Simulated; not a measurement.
# Simulated STM of V(100)-c(2x2)-Se, hollow site, part 3 of 3

Wanted: filled- and empty-state images of V(100)-c(2x2)-Se, hollow site.

Plane-wave DFT, PBE-D3(BJ), built-in PAW (the session's first sound run).

So far. Step 2 (Relaxing the slab): The work function of the upper face is 4.23 eV.

## (3) Band densities for the images (continued)

Level of this step: plane-wave DFT, PBE-D3(BJ), built-in PAW; Tersoff-Hamann images.

Band density in the ca plane at fractional y = 0.000, with atoms of V and Se within 0.2 Å of it.

Ten steps, logarithmic in the rise over the least value, from '0' (0.00 Å⁻³) to '9' (0.15 Å⁻³), each cell a mean:
```
34579975333566533446886322222211111111111111
33456654333444433445654322222221111111111111
33334444333333333444432222222221111111111111
22222334554333345554322233222221111111111111
22222235776433357753222212322222111111111111
22222225886333358852222202322222111111111111
22222235665433356653222223222222111111111111
23333344434333334444322222222221111111111111
33345544333333333444443222222221111111111111
34567764333455433446775322222211111111111111
34579985333577533447986322222211111111111111
```
Columns run along c (16.0 Å, from fractional 0.28 to 0.92 of the cell), rows up along a (4.3 Å). Atoms in or near the plane, at fractional coordinates: V at (0.34, 0.00), V at (0.40, 0.50), V at (0.46, 0.00), V at (0.52, 0.50), V at (0.57, 0.00), Se at (0.63, 0.50).

Band density in the ca plane at fractional y = 0.000, with atoms of V and Se within 0.2 Å of it.

Values in Å⁻³, 6 rows by 16 columns, each cell a mean:
```
0.03 0.26 0.14 0.03 0.18 0.08 0.05 0.26 0.05 0.00 0.00 0.00 0.00 0.00 0.00 0.00
0.01 0.03 0.04 0.05 0.04 0.05 0.05 0.03 0.01 0.01 0.00 0.00 0.00 0.00 0.00 0.00
0.01 0.01 0.07 0.29 0.03 0.10 0.25 0.01 0.00 0.01 0.00 0.00 0.00 0.00 0.00 0.00
0.01 0.01 0.06 0.21 0.03 0.08 0.18 0.01 0.01 0.01 0.00 0.00 0.00 0.00 0.00 0.00
0.01 0.05 0.05 0.04 0.05 0.04 0.04 0.06 0.01 0.00 0.00 0.00 0.00 0.00 0.00 0.00
0.03 0.39 0.21 0.02 0.25 0.09 0.06 0.37 0.06 0.00 0.00 0.00 0.00 0.00 0.00 0.00
```
Columns run along c (16.0 Å, from fractional 0.28 to 0.92 of the cell), rows up along a (4.3 Å). Atoms in or near the plane, at fractional coordinates: V at (0.34, 0.00), V at (0.40, 0.50), V at (0.46, 0.00), V at (0.52, 0.50), V at (0.57, 0.00), Se at (0.63, 0.50).

Band density in the ca plane at fractional y = 0.000, with atoms of V and Se within 0.2 Å of it.

Ten steps, logarithmic in the rise over the least value, from '0' (0.0 Å⁻³) to '9' (1.5 Å⁻³), each cell a mean:
```
23579975433688744457886422211111111111111111
23456654444566544445664322221111111111111111
22334444444444444444432222222111111111111111
22333345665444456654322222222111111111111111
22233336887433468873222212322111111111111111
22233336997333469973222202322211111111111111
22233345776444467764322223322111111111111111
22333444555444455554332222222111111111111111
23345544444555544444543222221111111111111111
23468864434677644456775322211111111111111111
23579985433699744457997422211111111111111111
```
Columns run along c (16.0 Å, from fractional 0.28 to 0.92 of the cell), rows up along a (4.3 Å). Atoms in or near the plane, at fractional coordinates: V at (0.34, 0.00), V at (0.40, 0.50), V at (0.46, 0.00), V at (0.52, 0.50), V at (0.57, 0.00), Se at (0.63, 0.50).

By hand: a state at energy E under a flat barrier decays with κ = 0.512 √(barrier in eV) Å⁻¹. For the window at +0.1 V the mean barrier is 4.23 − (+0.05) = 4.18 eV, so κ = 1.05 Å⁻¹ for states at the zone centre; the fit gives 1.29 Å⁻¹. It is larger, as for states with momentum along the surface, which decay faster.

Over the biases and setpoints the corrugation runs from 0.37 to 1.3 Å.

## (4) A changed input

A run with a changed input: it repeats the earlier run that gave the images with kpoints.mp_grid.grid from [14, 14, 1] to [4, 4, 1]; its output block differs too.

Contents of input.yaml:

```yaml
crystal:
  lattice:
    - [4.2709249584, 0.0, 0.0]
    - [0.0, 4.2709249584, 0.0]
    - [0.0, 0.0, 24.8262855315]
  atoms:
    - { symbol: V, position: [0.0, 0.0, 0.3423790478] }
    - { symbol: V, position: [0.5, 0.5, 0.3423790478] }
    - { symbol: V, position: [0.0, 0.5, 0.4032016786] }
    - { symbol: V, position: [0.5, 0.0, 0.4032016786] }
    - { symbol: V, position: [0.0, 0.0, 0.461089544] }
    - { symbol: V, position: [0.5, 0.5, 0.461089544] }
    - { symbol: V, position: [0.0, 0.5, 0.5212750456] }
    - { symbol: V, position: [0.5, 0.0, 0.519170405] }
    - { symbol: V, position: [0.0, 0.0, 0.5744038173] }
    - { symbol: V, position: [0.5, 0.5, 0.5744038173] }
    - { symbol: Se, position: [0.5, 0.0, 0.6272754476] }
kpoints:
  mp_grid: { grid: [4, 4, 1] }
hamiltonian:
  xc: pbe
  dispersion: d3bj
scf:
  occupations: { method: fermi_dirac, width: 0.05 }
  convergence: { dr2_threshold: 1.0e-09 }
  n_extra_bands: 23
efield:
  axis: 3
  dipole_correction: true
  ramp_position: 0.97
  ramp_width: 0.06
output:
  band_densities: [{ e_range: [-0.5, 0] }, { e_range: [0, 0.5] }]
  write_potential: true
  write_density: true
  volumetric_format: npy
```

On the command line:

```bash
$ dft run input.yaml --threads 4 --pin off --max-ram 6144MiB --backend cpu --events-out ev --progress --plain --runs-dir out
```

Numbers of over 12 decimals in the logs are rounded to 6 here.

The program printed:

```text
[...]
Crystal: 11 atoms, lattice volume = 452.851 Å³
Basis set: ecut = 420 eV, 8827 PW (Γ)
Bands: 96, of which v1, the nominal top of the filled ones, is band 73 counted from 1 (72 counted from 0)
Symmetry: 8 space group operations
[...]
k-points: 6 of 16
[...]
SCF iter   1: F=—  HF=-34596.382460 eV  |F-HF|=—  |Δ(HF+E_count)|=         —  Δρ=1.96e-2  dr2=1.20e1  ethr=1.77e-3  p=-0.026 e·Å  D=-1.03e-2 V/Å  ΔV_dip=0.25 eV  dr2_dipole=3.05e0  V_vac-E_F(+/−)=4.11/3.85 eV  ⟨swp⟩=8.8  Hψ=2414  notcnv=0  defer=11
[...]
SCF iter  15: F=-34596.219915 eV  HF=-34596.219915 eV  |F-HF|=6.55e-11  |Δ(HF+E_count)|=  1.31e-10  Δρ=2.19e-7  dr2=3.00e-10  ethr=1.00e-12  p=-0.036 e·Å  D=-1.45e-2 V/Å  ΔV_dip=0.36 eV  dr2_dipole=1.03e-13  V_vac-E_F(+/−)=4.24/3.88 eV  ⟨swp⟩=11.7  Hψ=1651  notcnv=0
SCF 1 converged in 15 iterations: F = -34596.219915 eV  dr2 = 3.00e-10
[...]
SCF converged after 15 iterations
Free energy (F): -34596.219915 eV
[...]
Internal energy: -34596.084288 eV  (E = F + TS)
E sigma→0 (E₀):  -34596.152101 eV
Entropy (-TS):   -0.135628 eV (-12.330 meV/atom)
Fermi energy:    2.909527 eV
Dipole field:    D = -0.014540 V/Å  (p = -0.036388 e·Å, saw-weighted, corrected)
Work function:   Φ+ = 4.2436 eV   Φ− = 3.8826 eV
[...]
--- Band table (eV; the first three rows and the last of 6) ---
  k-point 0: bands = [... 69 lower, 2.9134, 3.0722, 3.1668, 3.1668, 3.2758, 3.2758, 3.5598, 3.5598, ... 19 higher]
  k-point 1: bands = [... 69 lower, 2.4436, 2.6219, 2.7758, 2.8353, 3.1455, 3.1998, 3.2434, 3.3552, ... 19 higher]
  k-point 2: bands = [... 69 lower, 2.2089, 2.2970, 2.3026, 2.4014, 2.4976, 3.0428, 3.1626, 3.1653, ... 19 higher]
  k-point 5: bands = [... 69 lower, 2.5356, 2.5873, 2.5873, 2.9141, 2.9141, 3.1367, 3.3091, 3.5189, ... 19 higher]
--- Band densities, each state counted as filled ---
  window                                       electrons  max residual (eV)  cut levels
  e_range: [-0.5, 0]                            8.000000             2.9e-6           0
  e_range: [0, 0.5]                             8.500000             1.3e-5           0
```

Elapsed: 12 s, on 4 threads of Arm Neoverse V1, shared host; peak memory 1.1 GiB.

```csv
quantity,this run,earlier run,difference
"work function, upper face (eV)",4.244,4.229,0.015
"work function, lower face (eV)",3.883,3.872,0.010
dipole along the normal (e·Å),-0.03639,-0.03591,-4.8e-4
decay constant at -0.5 V (Å⁻¹),1.317,1.315,0.0027
"corrugation at -0.5 V, setpoint from 3 Å (Å)",0.7688,0.7050,0.064
decay constant at +0.5 V (Å⁻¹),1.182,1.193,-0.012
"corrugation at +0.5 V, setpoint from 3 Å (Å)",0.7492,0.8167,-0.067
```

What moves beyond 0.01 in its unit (for the dipole 0.5 % and 5e-5 e·Å, for corrugations under 0.1 Å a tenth of their size): corrugation at +0.5 V, setpoint from 3 Å (-0.0675 Å), corrugation at -0.5 V, setpoint from 3 Å (+0.0638 Å), dipole along the normal (-0.000477 e·Å), work function, upper face (+0.0148 eV) and decay constant at +0.5 V (-0.0119 Å⁻¹), among others.

The change shows in the results, which are not taken further.

## (5) The same run with other settings

Another changed input: it repeats the earlier run that gave the images with kpoints.mp_grid.grid from [14, 14, 1] to [5, 5, 1] and scf.occupations.width from 0.05 to 0.2; its output block differs too.

input.yaml: that of step 4 with these lines changed.

```diff
@@ -18,3 +18,3 @@
 kpoints:
-  mp_grid: { grid: [4, 4, 1] }
+  mp_grid: { grid: [5, 5, 1] }
 hamiltonian:
@@ -23,3 +23,3 @@
 scf:
-  occupations: { method: fermi_dirac, width: 0.05 }
+  occupations: { method: fermi_dirac, width: 0.2 }
   convergence: { dr2_threshold: 1.0e-09 }
```

The program printed:

```text
[...]
Crystal: 11 atoms, lattice volume = 452.851 Å³
Basis set: ecut = 420 eV, 8827 PW (Γ)
Bands: 96, of which v1, the nominal top of the filled ones, is band 73 counted from 1 (72 counted from 0)
Symmetry: 8 space group operations
[...]
k-points: 6 of 25
[...]
SCF iter   1: F=—  HF=-34597.376022 eV  |F-HF|=—  |Δ(HF+E_count)|=         —  Δρ=2.08e-2  dr2=1.14e1  ethr=1.77e-3  p=-0.026 e·Å  D=-1.03e-2 V/Å  ΔV_dip=0.25 eV  dr2_dipole=2.24e0  V_vac-E_F(+/−)=4.11/3.86 eV  ⟨swp⟩=7.8  Hψ=2390  notcnv=0
[...]
SCF iter  11: F=-34597.185083 eV  HF=-34597.185083 eV  |F-HF|=4.18e-9  |Δ(HF+E_count)|=   4.01e-8  Δρ=3.37e-7  dr2=9.59e-10  ethr=1.00e-12  p=-0.042 e·Å  D=-1.68e-2 V/Å  ΔV_dip=0.42 eV  dr2_dipole=8.47e-11  V_vac-E_F(+/−)=4.24/3.82 eV  ⟨swp⟩=5.8  Hψ=1967  notcnv=0
SCF 1 converged in 11 iterations: F = -34597.185083 eV  dr2 = 9.59e-10
[...]
SCF converged after 11 iterations
Free energy (F): -34597.185083 eV
[...]
Internal energy: -34595.200754 eV  (E = F + TS)
E sigma→0 (E₀):  -34596.192918 eV
Entropy (-TS):   -1.984329 eV (-180.394 meV/atom)
Fermi energy:    2.934682 eV
Dipole field:    D = -0.016774 V/Å  (p = -0.041978 e·Å, saw-weighted, corrected)
Work function:   Φ+ = 4.2387 eV   Φ− = 3.8223 eV
[...]
--- Band table (eV; the first three rows and the last of 6) ---
  k-point 0: bands = [... 69 lower, 2.9570, 3.0754, 3.1958, 3.1958, 3.2705, 3.2705, 3.5875, 3.5875, ... 19 higher]
  k-point 1: bands = [... 69 lower, 2.6380, 2.7426, 2.8979, 2.9915, 3.2096, 3.2939, 3.3328, 3.3822, ... 19 higher]
  k-point 2: bands = [... 69 lower, 2.1946, 2.2736, 2.4241, 2.4310, 2.8595, 3.1265, 3.1998, 3.3798, ... 19 higher]
  k-point 5: bands = [... 69 lower, 2.6071, 2.6847, 2.7307, 2.9001, 2.9254, 3.2501, 3.3195, 3.4696, ... 19 higher]
--- Band densities, each state counted as filled ---
  window                                       electrons  max residual (eV)  cut levels
  e_range: [-0.5, 0]                            8.800000             2.1e-6           0
  e_range: [0, 0.5]                             6.880000             1.7e-6           0
```

Elapsed: 14 s, on 4 threads; peak memory 1.2 GiB.

```csv
quantity,this run,earlier run,difference
"work function, upper face (eV)",4.239,4.229,0.010
"work function, lower face (eV)",3.822,3.872,-0.050
dipole along the normal (e·Å),-0.04198,-0.03591,-0.0061
decay constant at -0.5 V (Å⁻¹),1.294,1.315,-0.020
"corrugation at -0.5 V, setpoint from 3 Å (Å)",0.7395,0.7050,0.034
decay constant at +0.5 V (Å⁻¹),1.167,1.193,-0.027
"corrugation at +0.5 V, setpoint from 3 Å (Å)",0.9664,0.8167,0.15
```

What moves beyond 0.01 in its unit (for the dipole 0.5 % and 5e-5 e·Å, for corrugations under 0.1 Å a tenth of their size): dipole along the normal (-0.00607 e·Å), corrugation at +0.5 V, setpoint from 3 Å (+0.15 Å), work function, lower face (-0.0502 eV), corrugation at -0.5 V, setpoint from 3 Å (+0.0345 Å) and decay constant at +0.5 V (-0.0269 Å⁻¹), among others.

The change shows in the results, which are not taken further.

## (6) Outcome

| Quantity | Value |
| --- | --- |
| work function | 4.23 eV |
| filled states, sample bias -0.1 V, setpoint the mean density at 3 Å | corrugation 0.76 Å, highest over Se |
| filled states, sample bias -0.1 V, setpoint the mean density at 4.5 Å | corrugation 0.68 Å, highest over Se |
| filled states, sample bias -0.5 V, setpoint the mean density at 3 Å | corrugation 0.71 Å, highest over Se |
| filled states, sample bias -0.5 V, setpoint the mean density at 4.5 Å | corrugation 0.46 Å, highest over Se |
| filled states, sample bias -1 V, setpoint the mean density at 3 Å | corrugation 0.64 Å, highest over Se |
| filled states, sample bias -1 V, setpoint the mean density at 4.5 Å | corrugation 0.45 Å, highest over Se |
| empty states, sample bias +0.1 V, setpoint the mean density at 3 Å | corrugation 0.66 Å, highest 0.8 Å off the nearest upper atom (V) |
| empty states, sample bias +0.1 V, setpoint the mean density at 4.5 Å | corrugation 0.37 Å, highest over V |
| empty states, sample bias +0.5 V, setpoint the mean density at 3 Å | corrugation 0.82 Å, highest over Se |
| empty states, sample bias +0.5 V, setpoint the mean density at 4.5 Å | corrugation 0.53 Å, highest over Se |
| empty states, sample bias +1 V, setpoint the mean density at 3 Å | corrugation 1.3 Å, highest over Se |
| empty states, sample bias +1 V, setpoint the mean density at 4.5 Å | corrugation 0.67 Å, highest over Se |

What this shows: The bright spots lie over Se in the filled states and over a point to the side of V or, by bias and height, over V or, by bias and height, over Se in the empty states, with corrugations from 0.37 to 1.3 Å. Between 3 and 5 Å the density falls as exp(−2κz) with κ from 1.12 to 1.35 Å⁻¹, so the current drops by a factor of 9.3 to 15 per ångström. Windows of 0.1 eV or less hold few states of the mesh, so their images are sensitive to sampling. The Tersoff-Hamann model takes an s-wave tip and leaves out forces between tip and sample. The in-plane cell was held at the value typed in, not relaxed. The main runs have no spin polarisation; a magnetic state could lie lower and would change these results. Spin-orbit coupling is left out.

[Logs are printed without paths, hosts, clocks, repeated set-up lines and the standing remarks that a program may print on its own settings, such as how far it seeks lower states.]

[Hosts, paths, dates, database ids (printed as entryN), source tags and the programs' standing remarks are cut or masked in the printed files.]
